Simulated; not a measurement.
# linear Pb chain under tension and compression

Aim: how do moment and conductance of the linear Pb chain follow its length?

Main program and level: unnamed code; DFT PBE, plane waves, PAW; relaxation of a chain's period, in the first sound run; inputs show where later runs differ.

Report form: the programs' logs are mostly left out.

### Step 1. The structure

The cell holds 1 atom: 1 Pb. Cell: a = 7.500 Å, b = 7.500 Å, c = 2.716 Å, α = 90.0°, β = 90.0°, γ = 90.0°. Vacuum lies along a and b. The structure's axis is c.

### Step 2. Relaxation of atoms and period

Band widths follow the bond lengths, so the chain is relaxed first. The atoms and the third cell vector are free; the box across stays fixed as vacuum. Moments are seeded so that a magnetic state can form if it lies lower. A Fermi-Dirac smearing is set since the result may be a metal. The pressure printed is a third of the stress's trace over the whole box, vacuum included; only the stress along the axis is relaxed.

Input file input.yaml:

```yaml
crystal:
  lattice:
    - [7.5, 0.0, 0.0]
    - [0.0, 7.5, 0.0]
    - [0.0, 0.0, 2.7156]
  atoms:
    - { symbol: Pb, position: [0.5, 0.5, 0.0], spin: 0.5 }
magnetization:
  spin_polarized: true
kpoints:
  mp_grid: { grid: [1, 1, 30] }
scf:
  occupations: { method: fermi_dirac, width: 0.05 }
hamiltonian:
  xc: pbe
relax:
  cell: { fix: [a, b, alpha, beta, gamma] }
  max_steps: 60
```

Started as:

```
dft run input.yaml --threads 4 --pin off --max-ram 8192MiB --backend cpu --events-out ev --progress --plain --runs-dir out
```

The job ended after 9.1 s (4 threads of Arm Neoverse V2, shared host; peak memory 0.4 GiB).

Step by step:

| step | energy less that of the first step (eV) | largest force component (eV/Å) | pressure (GPa) | volume (Å³) |
| --- | --- | --- | --- | --- |
| 1 | 0.0000 | 0.0000 | 1.34 | 152.75 |
| 2 | -0.0816 | 0.0000 | 0.41 | 160.20 |
| 3 | -0.0870 | 0.0000 | 0.31 | 161.92 |
| 4 | -0.0896 | 0.0000 | 0.19 | 164.20 |
| 5* | -0.0899 | 0.0000 | 0.19 | 164.20 |

Relaxation steps marked * repeat the geometry before them on a plane-wave basis chosen anew for their cell, so energy and pressure can jump there.

| cell as run | before | after | change |
| --- | --- | --- | --- |
| c (Å) | 2.716 | 2.919 | +7.5 % |

The relaxed structure:

```cif
data_structure
_symmetry_space_group_name_H-M 'P 1'
_symmetry_Int_Tables_number 1
_cell_length_a 7.5000
_cell_length_b 7.5000
_cell_length_c 2.9191
_cell_angle_alpha 90.000
_cell_angle_beta 90.000
_cell_angle_gamma 90.000
_cell_volume 164.20
loop_
_atom_site_label
_atom_site_type_symbol
_atom_site_fract_x
_atom_site_fract_y
_atom_site_fract_z
_atom_site_occupancy
Pb1 Pb 0.50000 0.50000 0.00000 1
```

This step gave:

| Quantity | Value |
| --- | --- |
| energy at zero smearing | -11905.0816 eV |
| cell length along the wire | 2.919 Å |

The cell's length comes to 2.919 Å with no moment.

### Step 3. The chain at a fixed length, period over the relaxed period 0.88, k-mesh 1×1×32

This step: DFT PBE, plane waves, PAW; channels and complex bands of a perfect chain.

The period is set to 0.88 times the relaxed one: shorter bonds widen the bands.

The cell differs from the one that the last finished run ended in (c 2.919 → 2.569 Å).

input.yaml, the sections that differ from step 2:

```yaml
crystal:
  lattice:
    - [7.5, 0.0, 0.0]
    - [0.0, 7.5, 0.0]
    - [0.0, 0.0, 2.5687782658]
  atoms:
    - { symbol: Pb, position: [0.5, 0.5, 0.0], spin: 0.5 }
kpoints:
  mp_grid: { grid: [1, 1, 32] }
output:
  transmission:
    e_range: [-2, 2]
    de: 0.035
    kmesh: [1, 1]
    reduced_basis: true
    leads: [[0, 0]]
  stress: true
# magnetization, scf, hamiltonian: as in step 2
# relax: removed
```

Elapsed: 30 s, on 4 threads; peak memory 0.5 GiB.

Numbers from this step:

| Item | Value |
| --- | --- |
| energy at zero smearing | -11904.6945 eV |
| channels at the energy nearest the Fermi level, spin up | 3 |
| channels at the energy nearest the Fermi level, spin down | 3 |
| conductance of the lead as this run defines it | 3.000 G₀ |
| band gap | 0 eV |

The open channels of the lead by energy, zero at the Fermi level:

| energy (eV) | spin up | spin down |
| --- | --- | --- |
| -2.00 | 1 | 1 |
| -1.90 | 1 | 1 |
| -1.79 | 1 | 1 |
| -1.69 | 1 | 1 |
| -1.58 | 1 | 1 |
| -1.48 | 1 | 1 |
| -1.37 | 1 | 1 |
| -1.23 | 1 | 1 |
| -1.12 | 3 | 3 |
| -1.02 | 3 | 3 |
| -0.92 | 3 | 3 |
| -0.81 | 3 | 3 |
| -0.70 | 3 | 3 |
| -0.60 | 3 | 3 |
| -0.49 | 3 | 3 |
| -0.39 | 3 | 3 |
| -0.28 | 3 | 3 |
| -0.18 | 3 | 3 |
| -0.07 | 3 | 3 |
| -0.01 | 3 | 3 |
| 0.07 | 3 | 3 |
| 0.17 | 3 | 3 |
| 0.28 | 3 | 3 |
| 0.38 | 3 | 3 |
| 0.48 | 3 | 3 |
| 0.59 | 3 | 3 |
| 0.69 | 3 | 3 |
| 0.80 | 3 | 3 |
| 0.91 | 3 | 3 |
| 1.01 | 3 | 3 |
| 1.11 | 3 | 3 |
| 1.22 | 3 | 3 |
| 1.36 | 3 | 3 |
| 1.47 | 3 | 3 |
| 1.57 | 3 | 3 |
| 1.68 | 3 | 3 |
| 1.78 | 3 | 3 |
| 1.89 | 3 | 3 |
| 1.99 | 3 | 3 |

At the computed energy nearest the Fermi level there are 3 spin-up and 3 spin-down channels, and the thermal average gives 3.00 G₀.

### Step 4. At a set period, period over the relaxed period 0.92, k-mesh 1×1×30

The period is set to 0.92 times the relaxed one: shorter bonds widen the bands.

The cell differs from the one that the last finished run ended in (c 2.569 → 2.686 Å).

input.yaml: that of step 3 with these lines changed.

```diff
@@ -4,3 +4,3 @@
     - [0.0, 7.5, 0.0]
-    - [0.0, 0.0, 2.5687782658]
+    - [0.0, 0.0, 2.6855409143]
   atoms:
@@ -10,3 +10,3 @@
 kpoints:
-  mp_grid: { grid: [1, 1, 32] }
+  mp_grid: { grid: [1, 1, 30] }
 scf:
```

The job ended after 25 s (4 threads; peak memory 0.46 GiB; 78 s of CPU time).

At the computed energy nearest the Fermi level there are 3 spin-up and 3 spin-down channels, and the thermal average gives 3.00 G₀.

### Step 5. The chain at a fixed length, period over the relaxed period 0.96, k-mesh 1×1×29

The period is set to 0.96 times the relaxed one: shorter bonds widen the bands.

The cell differs from the one that the last finished run ended in (c 2.686 → 2.802 Å).

input.yaml: that of step 4 with these lines changed.

```diff
@@ -4,3 +4,3 @@
     - [0.0, 7.5, 0.0]
-    - [0.0, 0.0, 2.6855409143]
+    - [0.0, 0.0, 2.8023035627]
   atoms:
@@ -10,3 +10,3 @@
 kpoints:
-  mp_grid: { grid: [1, 1, 30] }
+  mp_grid: { grid: [1, 1, 29] }
 scf:
```

Elapsed: 21 s, on 4 threads; peak memory 0.41 GiB.

At the computed energy nearest the Fermi level there are 3 spin-up and 3 spin-down channels, and the thermal average gives 3.00 G₀.

### Step 6. The chain at a fixed length, period over the relaxed period 1, k-mesh 1×1×28

The period is set to 1.0 times the relaxed one, as the point of reference.

input.yaml: that of step 5 with these lines changed.

```diff
@@ -4,3 +4,3 @@
     - [0.0, 7.5, 0.0]
-    - [0.0, 0.0, 2.8023035627]
+    - [0.0, 0.0, 2.9190662112]
   atoms:
@@ -10,3 +10,3 @@
 kpoints:
-  mp_grid: { grid: [1, 1, 29] }
+  mp_grid: { grid: [1, 1, 28] }
 scf:
```

The job ended after 20 s (4 threads; peak memory 0.4 GiB; 57 s of CPU time).

Table of open channels of the lead by energy, zero at the Fermi level:

| energy (eV) | spin up | spin down |
| --- | --- | --- |
| -2.000 | 1 | 1 |
| -1.895 | 1 | 1 |
| -1.790 | 1 | 1 |
| -1.685 | 1 | 1 |
| -1.615 | 1 | 1 |
| -1.510 | 1 | 1 |
| -1.405 | 1 | 1 |
| -1.300 | 1 | 1 |
| -1.195 | 1 | 1 |
| -1.090 | 1 | 1 |
| -0.985 | 1 | 1 |
| -0.915 | 1 | 1 |
| -0.810 | 1 | 1 |
| -0.705 | 1 | 1 |
| -0.600 | 3 | 3 |
| -0.495 | 3 | 3 |
| -0.390 | 3 | 3 |
| -0.285 | 3 | 3 |
| -0.215 | 3 | 3 |
| -0.110 | 3 | 3 |
| -0.005 | 3 | 3 |
| 0.100 | 3 | 3 |
| 0.205 | 3 | 3 |
| 0.310 | 3 | 3 |
| 0.415 | 3 | 3 |
| 0.485 | 3 | 3 |
| 0.590 | 3 | 3 |
| 0.695 | 3 | 3 |
| 0.800 | 3 | 3 |
| 0.905 | 3 | 3 |
| 1.010 | 3 | 3 |
| 1.115 | 3 | 3 |
| 1.185 | 3 | 3 |
| 1.290 | 3 | 3 |
| 1.395 | 3 | 3 |
| 1.500 | 3 | 3 |
| 1.605 | 3 | 3 |
| 1.710 | 3 | 3 |
| 1.815 | 3 | 3 |
| 1.885 | 3 | 3 |

At the computed energy nearest the Fermi level there are 3 spin-up and 3 spin-down channels, and the thermal average gives 3.00 G₀.

### Step 7. The chain at a fixed length, period over the relaxed period 1.04, k-mesh 1×1×27

The period is set to 1.04 times the relaxed one: longer bonds narrow the bands.

The cell differs from the one that the last finished run ended in (c 2.919 → 3.036 Å).

input.yaml: that of step 6 with these lines changed.

```diff
@@ -4,3 +4,3 @@
     - [0.0, 7.5, 0.0]
-    - [0.0, 0.0, 2.9190662112]
+    - [0.0, 0.0, 3.0358288596]
   atoms:
@@ -10,3 +10,3 @@
 kpoints:
-  mp_grid: { grid: [1, 1, 28] }
+  mp_grid: { grid: [1, 1, 27] }
 scf:
```

Run time: 23 s. Hardware: 4 threads; peak memory 0.4 GiB.

At the computed energy nearest the Fermi level there are 3 spin-up and 3 spin-down channels, and the thermal average gives 3.00 G₀. The change of length costs 0.025 eV a cell and leaves no moment.

### Step 8. At a set period, period over the relaxed period 1.08, k-mesh 1×1×26

The period is set to 1.08 times the relaxed one: longer bonds narrow the bands.

The cell differs from the one that the last finished run ended in (c 3.036 → 3.153 Å).

input.yaml: that of step 7 with these lines changed.

```diff
@@ -4,3 +4,3 @@
     - [0.0, 7.5, 0.0]
-    - [0.0, 0.0, 3.0358288596]
+    - [0.0, 0.0, 3.1525915081]
   atoms:
@@ -10,3 +10,3 @@
 kpoints:
-  mp_grid: { grid: [1, 1, 27] }
+  mp_grid: { grid: [1, 1, 26] }
 scf:
```

Wall time 21 s (4 threads); peak memory 0.4 GiB; 62 s of CPU time.

At the computed energy nearest the Fermi level there are 3 spin-up and 3 spin-down channels, and the thermal average gives 3.00 G₀. The change of length costs 0.108 eV a cell and leaves no moment.

### Step 9. The chain at a fixed length, period over the relaxed period 1.13, k-mesh 1×1×25

The period is set to 1.13 times the relaxed one: longer bonds narrow the bands.

The cell differs from the one that the last finished run ended in (c 3.153 → 3.299 Å).

input.yaml: that of step 8 with these lines changed.

```diff
@@ -4,3 +4,3 @@
     - [0.0, 7.5, 0.0]
-    - [0.0, 0.0, 3.1525915081]
+    - [0.0, 0.0, 3.2985448186]
   atoms:
@@ -10,3 +10,3 @@
 kpoints:
-  mp_grid: { grid: [1, 1, 26] }
+  mp_grid: { grid: [1, 1, 25] }
 scf:
```

Run time: 36 s. Hardware: 4 threads; peak memory 0.43 GiB; 99 s of CPU time.

Table of open channels of the lead by energy, zero at the Fermi level:

| energy (eV) | spin up | spin down |
| --- | --- | --- |
| -2.000 | 0 | 0 |
| -1.790 | 1 | 1 |
| -1.615 | 1 | 1 |
| -1.405 | 1 | 1 |
| -1.195 | 1 | 1 |
| -0.985 | 1 | 1 |
| -0.810 | 1 | 1 |
| -0.600 | 1 | 1 |
| -0.390 | 3 | 3 |
| -0.215 | 3 | 3 |
| -0.005 | 3 | 3 |
| 0.205 | 3 | 3 |
| 0.415 | 3 | 3 |
| 0.590 | 3 | 3 |
| 0.800 | 3 | 3 |
| 1.010 | 3 | 3 |
| 1.185 | 3 | 3 |
| 1.395 | 3 | 3 |
| 1.605 | 3 | 3 |
| 1.815 | 3 | 3 |

At the computed energy nearest the Fermi level there are 3 spin-up and 3 spin-down channels, and the thermal average gives 3.00 G₀. The change of length costs 0.231 eV a cell and leaves no moment.

### Step 10. At a set period, period over the relaxed period 1.2, k-mesh 1×1×23

The period is set to 1.2 times the relaxed one: longer bonds narrow the bands.

The cell differs from the one that the last finished run ended in (c 3.299 → 3.503 Å).

input.yaml: that of step 9 with these lines changed.

```diff
@@ -4,3 +4,3 @@
     - [0.0, 7.5, 0.0]
-    - [0.0, 0.0, 3.2985448186]
+    - [0.0, 0.0, 3.5028794534]
   atoms:
@@ -10,3 +10,3 @@
 kpoints:
-  mp_grid: { grid: [1, 1, 25] }
+  mp_grid: { grid: [1, 1, 23] }
 scf:
```

Wall time 29 s (4 threads); peak memory 0.41 GiB.

At the computed energy nearest the Fermi level there are 3 spin-up and 3 spin-down channels, and the thermal average gives 3.00 G₀. The change of length costs 0.438 eV a cell and leaves no moment.

### Step 11. At a set period, period over the relaxed period 1.3, k-mesh 1×1×22

The period is set to 1.3 times the relaxed one: longer bonds narrow the bands.

The cell differs from the one that the last finished run ended in (c 3.503 → 3.795 Å).

input.yaml: that of step 10 with these lines changed.

```diff
@@ -4,3 +4,3 @@
     - [0.0, 7.5, 0.0]
-    - [0.0, 0.0, 3.5028794534]
+    - [0.0, 0.0, 3.7947860745]
   atoms:
@@ -10,3 +10,3 @@
 kpoints:
-  mp_grid: { grid: [1, 1, 23] }
+  mp_grid: { grid: [1, 1, 22] }
 scf:
```

The job ended after 30 s (4 threads; peak memory 0.41 GiB).

At the computed energy nearest the Fermi level there are 3 spin-up and 1 spin-down channels, and the thermal average gives 2.00 G₀. The change of length costs 0.694 eV a cell and leaves an absolute moment of 1.26 μB a cell.

For the conductance of the lead as this run defines it, step 3 gave 3.00 G₀; this run, with period over the relaxed period 1.3 and k-mesh 1×1×22, gives 2.00 G₀ (-33 %).

### Step 12. Side by side

Times are for 4 threads of Arm Neoverse V2, shared host. Results by setting:

| no. | period over the relaxed period | conductance of the lead as this run defines it (G₀) | absolute moment (μB) | energy at zero smearing less the lowest (eV) | time | memory (GiB) |
| --- | --- | --- | --- | --- | --- | --- |
| 1 | 0.88 | 3.000 | 0 | 0.3846 | 30 s | 0.5 |
| 2 | 0.92 | 3.000 | 0 | 0.1270 | 25 s | 0.46 |
| 3 | 0.96 | 3.000 | 0 | 0.02172 | 21 s | 0.41 |
| 4 | 1 | 3.000 | 0 | 0 | 20 s | 0.4 |
| 5 | 1.04 | 3.000 | 0 | 0.02478 | 23 s | 0.4 |
| 6 | 1.08 | 3.000 | 0 | 0.1083 | 21 s | 0.4 |
| 7 | 1.13 | 3.000 | 0 | 0.2315 | 36 s | 0.43 |
| 8 | 1.2 | 3.000 | 0 | 0.4376 | 29 s | 0.41 |
| 9 | 1.3 | 2.000 | 1.255 | 0.6941 | 30 s | 0.41 |

### Step 13. A varied input: output.transmission.reduced_basis = false

This step: DFT PBE, plane waves, PAW; channels and complex bands of a perfect chain; changed: output.transmission.reduced_basis = false.

The atoms of the run at the relaxed period are kept and the input is varied, to see whether the result depends on it.

input.yaml, the sections that differ from step 11:

```yaml
crystal:
  lattice:
    - [7.5, 0.0, 0.0]
    - [0.0, 7.5, 0.0]
    - [0.0, 0.0, 2.9190662112]
  atoms:
    - { symbol: Pb, position: [0.5, 0.5, 0.0], spin: 0.5 }
kpoints:
  mp_grid: { grid: [1, 1, 28] }
output:
  transmission:
    e_range: [-2, 2]
    de: 0.035
    kmesh: [1, 1]
    reduced_basis: false
    leads: [[0, 0]]
  stress: true
# magnetization, scf, hamiltonian: as in step 11
```

Elapsed: 3.7 min, on 4 threads; peak memory 2.4 GiB.

This step gave:

| Quantity | Value |
| --- | --- |
| energy at zero smearing | -11905.0791 eV |
| channels at the energy nearest the Fermi level, spin down | 3 |
| conductance of the lead as this run defines it | 3.000 G₀ |

Table of open channels of the lead by energy, zero at the Fermi level:

(Unchanged from step 6.)

It took 3.7 min against 20 s for the run it varies, and the conductance is 3.00 G₀ against 3.00 G₀.

The channels at the energy nearest the Fermi level, spin up, channels at the energy nearest the Fermi level, spin down and conductance of the lead as this run defines it stay within 0.2 % plus 0.001 of the run it varies.

### Step 14. What came out

| Property | Result |
| --- | --- |
| relaxed cell length | 2.919 Å |
| conductance at period × 0.88 | 3.00 G₀ |
| conductance at period × 1.0 | 3.00 G₀ |
| conductance at period × 1.13 | 3.00 G₀ |
| conductance at period × 1.3 | 2.00 G₀ |
| absolute moment at period × 0.88 | 0 μB |
| absolute moment at period × 1.0 | 0 μB |
| absolute moment at period × 1.3 | 1.26 μB |

**Reading.** In these runs no moment survives at the shortest period, and one is present from a factor of 1.3 on: longer bonds narrow the bands, which favours exchange splitting. The conductance goes from 3.00 G₀ at the shortest period to 2.00 G₀ at the longest, while the magnetic state changes too. Transport is coherent and elastic here: the atoms are frozen, so scattering by vibrations plays no part. Spin-orbit coupling is left out, which matters for the bands of heavy atoms. No search over magnetic orders was made; another may lie lower. For the perfect chain only parallel moments were started; its antiparallel and spiral orders were not tested. The lead's cell of one atom keeps the chain straight and evenly spaced; a zigzag or dimerised form may lie lower.

[Logs are printed without paths, hosts, clocks, repeated set-up lines and the standing remarks that a program may print on its own settings, such as how far it seeks lower states.]

[Hosts, paths, dates, database ids (printed as entryN), source tags and the programs' standing remarks are cut or masked in the printed files.]
